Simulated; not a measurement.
# Simulated STM of V(110)-(rectangular two-atom cell)-In, longbridge site, part 2 of 3

What would an STM show on V(110)-(rectangular two-atom cell)-In, longbridge site at several biases?

Plane-wave DFT, PBE, built-in PAW (the session's first sound run).

So far, work function, upper face (eV): step 2 (relaxation) 4.45.

## 3. Band densities for the images

This step: plane-wave DFT, PBE, built-in PAW; Tersoff-Hamann images.

In the Tersoff-Hamann model the current follows the density of the states between the Fermi level and the bias, at the tip's place. That density is a faint tail, so the mesh is dense, empty bands are added and converged tightly, and narrow windows give the spectrum.

input.yaml

```yaml
crystal:
  lattice:
    - [4.2709249584, 0.0, 0.0]
    - [0.0, 3.02, 0.0]
    - [0.0, 0.0, 26.0084058848]
  atoms:
    - { symbol: V, position: [0.0, 0.0, 0.3268174158] }
    - { symbol: V, position: [0.5, 0.5, 0.3268174158] }
    - { symbol: V, position: [0.0, 0.5, 0.4089240427] }
    - { symbol: V, position: [0.5, 0.0, 0.4089240427] }
    - { symbol: V, position: [0.0, 0.0, 0.4891766725] }
    - { symbol: V, position: [0.5, 0.5, 0.4896008971] }
    - { symbol: V, position: [0.0, 0.5, 0.5668327023] }
    - { symbol: V, position: [0.5, 0.0, 0.5665211121] }
    - { symbol: In, position: [0.0, 0.0, 0.6621745872] }
kpoints:
  mp_grid: { grid: [14, 20, 1] }
hamiltonian:
  xc: pbe
scf:
  occupations: { method: fermi_dirac, width: 0.05 }
  convergence: { dr2_threshold: 1.0e-09 }
  n_extra_bands: 20
efield:
  axis: 3
  dipole_correction: true
  ramp_position: 0.97
  ramp_width: 0.06
output:
  band_densities:
    - { e_range: [-0.3, 0] }
    - { e_range: [-1.0, 0] }
    - { e_range: [-2.0, 0] }
    - { e_range: [0, 0.3] }
    - { e_range: [0, 1.0] }
    - { e_range: [0, 2.0] }
    - { e_range: [-2.0, -1.8] }
    - { e_range: [-1.8, -1.6] }
    - { e_range: [-1.6, -1.4] }
    - { e_range: [-1.4, -1.2] }
    - { e_range: [-1.2, -1.0] }
    - { e_range: [-1.0, -0.8] }
    - { e_range: [-0.8, -0.6] }
    - { e_range: [-0.6, -0.4] }
    - { e_range: [-0.4, -0.2] }
    - { e_range: [-0.2, 0.0] }
    - { e_range: [0.0, 0.2] }
    - { e_range: [0.2, 0.4] }
    - { e_range: [0.4, 0.6] }
    - { e_range: [0.6, 0.8] }
    - { e_range: [0.8, 1.0] }
    - { e_range: [1.0, 1.2] }
    - { e_range: [1.2, 1.4] }
    - { e_range: [1.4, 1.6] }
    - { e_range: [1.6, 1.8] }
    - { e_range: [1.8, 2.0] }
  band_residual_tolerance: 0.0001
  dos: { projected: true, e_range: [-5, 4] }
  write_potential: true
  write_density: true
  volumetric_format: npy
```

On the command line:

```bash
$ dft run input.yaml --threads 2 --pin off --max-ram 3072MiB --backend cpu --events-out ev --progress --plain --runs-dir out
```

Numbers of over 12 decimals in the logs are rounded to 6 here.

The log of the run:

```text
[...]
Crystal: 9 atoms, lattice volume = 335.461 Å³
Basis set: ecut = 420 eV, 6467 PW (Γ)
Bands: 79, of which v1, the nominal top of the filled ones, is band 59 counted from 1 (58 counted from 0)
Symmetry: 4 space group operations
[...]
k-points: 88 of 280
[...]
SCF iter   1: F=—  HF=-28893.977456 eV  |F-HF|=—  |Δ(HF+E_count)|=         —  Δρ=1.17e-2  dr2=6.91e0  ethr=1.77e-3  p=0.039 e·Å  D=2.13e-2 V/Å  ΔV_dip=-0.55 eV  dr2_dipole=2.40e0  V_vac-E_F(+/−)=4.37/4.93 eV  ⟨swp⟩=8.3  Hψ=30192  notcnv=0  defer=110
[...]
SCF iter  11: F=-28893.910656 eV  HF=-28893.910656 eV  |F-HF|=2.68e-9  |Δ(HF+E_count)|=   2.55e-9  Δρ=2.29e-7  dr2=3.04e-10  ethr=1.00e-12  p=0.027 e·Å  D=1.43e-2 V/Å  ΔV_dip=-0.37 eV  dr2_dipole=5.60e-11  V_vac-E_F(+/−)=4.47/4.84 eV  ⟨swp⟩=14.5  Hψ=25171  notcnv=0
SCF 1 converged in 11 iterations: F = -28893.910656 eV  dr2 = 3.04e-10
[...]
NSCF: frozen V_eff on 23 k-points
efield: sawtooth ramp at fractional position 0.9700 (kept from the solve that this one continues, or follows in the run), width 0.0600; the density the first Hamiltonian is built on has a dipole p = 0.027 e·Å; the dipole correction subtracts the counter field D = 1.43e-2 V/Å, which shifts the + side's vacuum level by -0.37 eV against the − side's; the planar-averaged density in the ramp window peaks in size at 4.8e-6 e/Å³
[...]
SCF converged after 11 iterations
Free energy (F): -28893.910656 eV
[...]
Internal energy: -28893.795062 eV  (E = F + TS)
E sigma→0 (E₀):  -28893.852859 eV
Entropy (-TS):   -0.115594 eV (-12.844 meV/atom)
Fermi energy:    3.448499 eV
Dipole field:    D = 0.014318 V/Å  (p = 0.026543 e·Å, saw-weighted, corrected)
Work function:   Φ+ = 4.4691 eV   Φ− = 4.8415 eV
[...]
--- Band table (eV; the first three rows and the last of 88) ---
  k-point 0: bands = [... 55 lower, 3.4596, 3.7179, 3.7219, 3.9028, 3.9138, 4.2011, 4.5936, 4.7521, ... 16 higher]
  k-point 1: bands = [... 55 lower, 3.4054, 3.6648, 3.7126, 3.8610, 3.9536, 4.1865, 4.5254, 4.6816, ... 16 higher]
  k-point 2: bands = [... 55 lower, 3.2655, 3.5294, 3.6865, 3.8097, 4.0222, 4.1404, 4.3352, 4.4146, ... 16 higher]
  k-point 87: bands = [... 55 lower, 3.2514, 3.2870, 3.5629, 3.6411, 4.4564, 4.4906, 4.7546, 4.8771, ... 16 higher]
--- Band densities, each state counted as filled ---
  window                                       electrons  max residual (eV)  cut levels
  e_range: [-0.3, 0]                            5.328571             4.2e-6           0
  e_range: [-1, 0]                             17.250000             4.2e-6           0
  e_range: [-2, 0]                             27.507143             4.2e-6           0
  e_range: [0, 0.3]                             3.792857             2.6e-5           0
  e_range: [0, 1]                               9.457143             5.0e-5           0
  e_range: [0, 2]                              21.807143             5.0e-5           0
  e_range: [-2, -1.8]                           2.071429             2.8e-6           0
  e_range: [-1.8, -1.6]                         1.414286             2.7e-6           0
  e_range: [-1.6, -1.4]                         1.042857             2.9e-6           0
  e_range: [-1.4, -1.2]                         1.714286             2.7e-6           0
  e_range: [-1.2, -1]                           4.014286             3.4e-6           0
  e_range: [-1, -0.8]                           3.564286             3.3e-6           0
  e_range: [-0.8, -0.6]                         3.278571             3.4e-6           0
  e_range: [-0.6, -0.4]                         3.464286             3.3e-6           0
  e_range: [-0.4, -0.2]                         3.750000             3.2e-6           0
  e_range: [-0.2, 0]                            3.192857             4.2e-6           0
  e_range: [0, 0.2]                             2.592857             2.6e-5           0
  e_range: [0.2, 0.4]                           1.921429             2.6e-5           0
  e_range: [0.4, 0.6]                           1.821429             4.9e-5           0
  e_range: [0.6, 0.8]                           1.764286             5.0e-5           0
  e_range: [0.8, 1]                             1.357143             4.6e-5           0
  e_range: [1, 1.2]                             1.650000             3.7e-5           0
  e_range: [1.2, 1.4]                           1.971429             4.8e-5           0
  e_range: [1.4, 1.6]                           2.492857             4.8e-5           0
  e_range: [1.6, 1.8]                           2.692857             4.8e-5           0
  e_range: [1.8, 2]                             3.542857             4.3e-5           0
```

Elapsed: 7.2 min, on 2 threads of Arm Neoverse N1, shared host; peak memory 2.4 GiB; 14 min of CPU time.

Numbers from this step:

| Item | Value |
| --- | --- |
| energy at zero smearing | -28893.8529 eV |
| work function, upper face | 4.469 eV |
| work function, lower face | 4.841 eV |
| dipole along the normal | 0.02654 e·Å |
| decay constant at -0.3 V | 1.147 Å⁻¹ |
| decay constant at -1 V | 1.150 Å⁻¹ |
| decay constant at -2 V | 1.165 Å⁻¹ |
| decay constant at +0.3 V | 1.137 Å⁻¹ |
| decay constant at +1 V | 1.073 Å⁻¹ |
| decay constant at +2 V | 1.043 Å⁻¹ |
| step between the vacuum levels | -0.3724 eV |

Tip height over the top atom over a1 and a2. Constant current at the density 1.633e-05 e/Å^3, sample bias +1 V.

Ten even steps from '_' (4.36 Å) to '@' (4.61 Å):
```
@@@@@@@@@@%%####**++====----::::::----====++**####%%@@@@@@@@
@@@@@@@@%%%%####**++====----::::::----====++**####%%%%@@@@@@
@@@@@@@@%%%%##****++==----::::::::::----==++****##%%%%@@@@@@
@@@@@@%%%%####**++++==----::::::::::----==++++**####%%%%@@@@
@@@@%%%%%%####**++====--::::......::::--====++**####%%%%%%@@
%%%%%%%%####****++==----::..........::----==++****####%%%%%%
%%%%%%%%####**++====--::::..........::::--====++**####%%%%%%
%%%%%%####****++==----::....______....::----==++****####%%%%
%%%%######**++++==--::::..__________..::::--==++++**######%%
########****++====--::....__________....::--====++****######
########****++==----::..______________..::----==++****######
########****++==----::..______________..::----==++****######
########****++==----::..______________..::----==++****######
########****++====--::....__________....::--====++****######
%%%%######**++++==--::::..__________..::::--==++++**######%%
%%%%%%####****++==----::....______....::----==++****####%%%%
%%%%%%%%####**++====--::::..........::::--====++**####%%%%%%
%%%%%%%%####****++==----::..........::----==++****####%%%%%%
@@@@%%%%%%####**++====--::::......::::--====++**####%%%%%%@@
@@@@@@%%%%####**++++==----::::::::::----==++++**####%%%%@@@@
@@@@@@@@%%%%##****++==----::::::::::----==++****##%%%%@@@@@@
@@@@@@@@%%%%####**++====----::::::----====++**####%%%%@@@@@@
@@@@@@@@@@%%####**++====----::::::----====++**####%%@@@@@@@@
@@@@@@@@@@%%####**++====----::::::----====++**####%%@@@@@@@@
```
Columns: a1 from 0 to 0.967; rows upwards: a2 from 0 to 0.958.

Tip height over the top atom over a1 and a2. Constant current at the density 9.818e-04 e/Å^3, sample bias +2 V.

Ten even steps from '_' (2.58 Å) to '@' (3.25 Å):
```
@@@@@@@@@@%%%%####**++++====------====++++**####%%%%@@@@@@@@
@@@@@@@@@@%%%%####**++++==----------==++++**####%%%%@@@@@@@@
@@@@@@@@%%%%%%##****++====----------====++****##%%%%%%@@@@@@
@@@@@@%%%%%%####**++++==------::------==++++**####%%%%%%@@@@
%%%%%%%%%%####****++====--::::::::::--====++****####%%%%%%%%
%%%%%%%%####****++++==----::::::::::----==++++****####%%%%%%
%%%%######****++++==----::::......::::----==++++****######%%
########******++====--::::..........::::--====++******######
####********++====----::....______....::----====++********##
**********++++==----::....__________....::----==++++********
********++++====----::....__________....::----====++++******
******++++++====--::::..______________..::::--====++++++****
********++++====----::....__________....::----====++++******
**********++++==----::....__________....::----==++++********
####********++====----::....______....::----====++********##
########******++====--::::..........::::--====++******######
%%%%######****++++==----::::......::::----==++++****######%%
%%%%%%%%####****++++==----::::::::::----==++++****####%%%%%%
%%%%%%%%%%####****++====--::::::::::--====++****####%%%%%%%%
@@@@@@%%%%%%####**++++==------::------==++++**####%%%%%%@@@@
@@@@@@@@%%%%%%##****++====----------====++****##%%%%%%@@@@@@
@@@@@@@@@@%%%%####**++++==----------==++++**####%%%%@@@@@@@@
@@@@@@@@@@%%%%####**++++====------====++++**####%%%%@@@@@@@@
@@@@@@@@@@%%%%####**++++====------====++++**####%%%%@@@@@@@@
```
Columns: a1 from 0 to 0.967; rows upwards: a2 from 0 to 0.958.

Tip height over the top atom over a1 and a2. Constant current at the density 4.341e-05 e/Å^3, sample bias +2 V.

Ten even steps from '0' (4.36 Å) to '9' (4.62 Å):
```
999998776544332223344567789999
999988776544322222344567788999
999988766543322222334566788999
999887765543222222234556778899
888887665433221112233456678888
888877655432211111223455677888
887776654332111111123345667778
777766554322110001122345566777
777665544321100000112344556677
776665543321100000112334556667
666665443221000000012234456666
666655443221000000012234455666
666665443221000000012234456666
776665543321100000112334556667
777665544321100000112344556677
777766554322110001122345566777
887776654332111111123345667778
888877655432211111223455677888
888887665433221112233456678888
999887765543222222234556778899
999988766543322222334566788999
999988776544322222344567788999
999998776544332223344567789999
999998776544332223344567789999
```
Columns: a1 from 0 to 0.967; rows upwards: a2 from 0 to 0.958.

Tip height over the top atom over a1 and a2. Constant current at the density 7.024e-04 e/Å^3, sample bias -1 V.

Ten even steps from '_' (2.61 Å) to '@' (3.20 Å):
```
@@@@@@@@@@%%%%##**++==--::::......::::--==++**##%%%%@@@@@@@@
@@@@@@@@@@%%####**++==--::::......::::--==++**####%%@@@@@@@@
@@@@@@@@%%%%####**++==--::..........::--==++**####%%%%@@@@@@
@@@@@@@@%%%%####**++==--::..........::--==++**####%%%%@@@@@@
@@@@@@@@%%%%##****++==--::....__....::--==++****##%%%%@@@@@@
@@@@@@%%%%%%##**++++==--::..______..::--==++++**##%%%%%%@@@@
@@@@@@%%%%####**++==----::..______..::----==++**####%%%%@@@@
@@@@%%%%%%####**++==--::....______....::--==++**####%%%%%%@@
@@@@%%%%%%####**++==--::..__________..::--==++**####%%%%%%@@
%%%%%%%%%%##****++==--::..__________..::--==++****##%%%%%%%%
%%%%%%%%%%##****++==--::..__________..::--==++****##%%%%%%%%
%%%%%%%%####****++==--::..__________..::--==++****####%%%%%%
%%%%%%%%%%##****++==--::..__________..::--==++****##%%%%%%%%
%%%%%%%%%%##****++==--::..__________..::--==++****##%%%%%%%%
@@@@%%%%%%####**++==--::..__________..::--==++**####%%%%%%@@
@@@@%%%%%%####**++==--::....______....::--==++**####%%%%%%@@
@@@@@@%%%%####**++==----::..______..::----==++**####%%%%@@@@
@@@@@@%%%%%%##**++++==--::..______..::--==++++**##%%%%%%@@@@
@@@@@@@@%%%%##****++==--::....__....::--==++****##%%%%@@@@@@
@@@@@@@@%%%%####**++==--::..........::--==++**####%%%%@@@@@@
@@@@@@@@%%%%####**++==--::..........::--==++**####%%%%@@@@@@
@@@@@@@@@@%%####**++==--::::......::::--==++**####%%@@@@@@@@
@@@@@@@@@@%%%%##**++==--::::......::::--==++**##%%%%@@@@@@@@
@@@@@@@@@@%%%%##**++==--::::......::::--==++**##%%%%@@@@@@@@
```
Columns: a1 from 0 to 0.967; rows upwards: a2 from 0 to 0.958.

Density over a1 and a2. Constant height 4.5 Å over the top atom, sample bias +0.3 V.

Values in units of 1e-6 e/Å³, 12 rows by 16 columns, each cell a mean:
```
4.0 3.9 3.7 3.5 3.2 2.9 2.7 2.5 2.5 2.6 2.8 3.0 3.3 3.6 3.8 4.0
3.9 3.8 3.7 3.4 3.1 2.8 2.6 2.5 2.5 2.5 2.7 3.0 3.2 3.5 3.8 3.9
3.8 3.7 3.5 3.3 3.0 2.7 2.5 2.4 2.4 2.5 2.6 2.9 3.1 3.4 3.6 3.8
3.7 3.6 3.4 3.2 2.9 2.6 2.4 2.3 2.3 2.4 2.5 2.8 3.0 3.3 3.5 3.6
3.6 3.5 3.3 3.1 2.8 2.6 2.4 2.2 2.2 2.3 2.5 2.7 2.9 3.2 3.4 3.5
3.5 3.4 3.3 3.0 2.8 2.5 2.3 2.2 2.2 2.3 2.4 2.6 2.9 3.1 3.3 3.5
3.5 3.4 3.3 3.0 2.8 2.5 2.3 2.2 2.2 2.3 2.4 2.7 2.9 3.2 3.4 3.5
3.6 3.5 3.4 3.1 2.9 2.6 2.4 2.3 2.2 2.3 2.5 2.7 3.0 3.2 3.4 3.6
3.7 3.7 3.5 3.2 3.0 2.7 2.5 2.4 2.3 2.4 2.6 2.8 3.1 3.3 3.6 3.7
3.9 3.8 3.6 3.3 3.1 2.8 2.6 2.4 2.4 2.5 2.7 2.9 3.2 3.5 3.7 3.8
4.0 3.9 3.7 3.4 3.2 2.9 2.7 2.5 2.5 2.6 2.7 3.0 3.3 3.6 3.8 3.9
4.0 3.9 3.8 3.5 3.2 2.9 2.7 2.6 2.5 2.6 2.8 3.0 3.3 3.6 3.9 4.0
```
Columns: a1 from 0 to 0.967; rows upwards: a2 from 0 to 0.958.

Table of local density of states 4 A over the top atom by energy, zero at the Fermi level; values in e/(Å³ eV):

```csv
energy (eV),mean over the cell,over In (atom 9)
-1.90,5.1e-6,4.9e-6
-1.70,3.8e-6,4.3e-6
-1.50,2.5e-6,3.1e-6
-1.30,3.2e-6,4.3e-6
-1.10,1.3e-5,2.2e-5
-0.90,1.6e-5,2.7e-5
-0.70,1.2e-4,1.5e-4
-0.50,1.1e-4,1.5e-4
-0.30,8.4e-5,1.1e-4
-0.10,4.0e-5,5.2e-5
0.10,3.1e-5,4.7e-5
0.30,2.8e-5,3.6e-5
0.50,5.0e-5,6.4e-5
0.70,5.8e-5,8.1e-5
0.90,7.2e-5,1.0e-4
1.10,8.0e-5,1.1e-4
1.30,6.9e-5,1.1e-4
1.50,8.0e-5,1.3e-4
1.70,7.2e-5,9.9e-5
1.90,7.7e-5,9.5e-5
```

States from 0 to 2 eV. Table of planar mean of the window's density by height over the top atom:

```csv
height over the top atom (Å),planar mean of the window's density (e/Å³)
1.50,0.0178
1.75,0.0116
2.00,0.00729
2.25,0.00447
2.50,0.00271
2.75,0.00164
3.00,9.8e-4
3.25,5.9e-4
3.50,3.5e-4
3.75,2.1e-4
4.00,1.2e-4
4.25,7.3e-5
4.50,4.3e-5
4.75,2.6e-5
5.00,1.5e-5
5.25,9.0e-6
5.50,5.3e-6
5.75,3.1e-6
6.00,1.9e-6
6.25,1.1e-6
6.50,6.6e-7
6.75,3.9e-7
7.00,2.3e-7
```

Projected DOS per atom over height of the atomic layer and energy from the Fermi level. Layers: V2 V2 V2 V2 In from below.

Ten even steps from '0' (0.08 states/eV) to '9' (2.83 states/eV), each cell a mean:
```
99881
98681
74451
63242
41131
32142
52241
75462
95562
76573
88861
12320
33231
44441
34540
13320
11210
00001
00000
00000
00001
00001
```
Columns: height of the atomic layer (Å) from 8.5 to 17.2 (not evenly spaced); rows upwards: energy from the Fermi level (eV) from -4.97 to 2.52.

(Part 2 of 3 ends here.)

[Logs are printed without paths, hosts, clocks, repeated set-up lines and the standing remarks that a program may print on its own settings, such as how far it seeks lower states.]

[Hosts, paths, dates, database ids (printed as entryN), source tags and the programs' standing remarks are cut or masked in the printed files.]
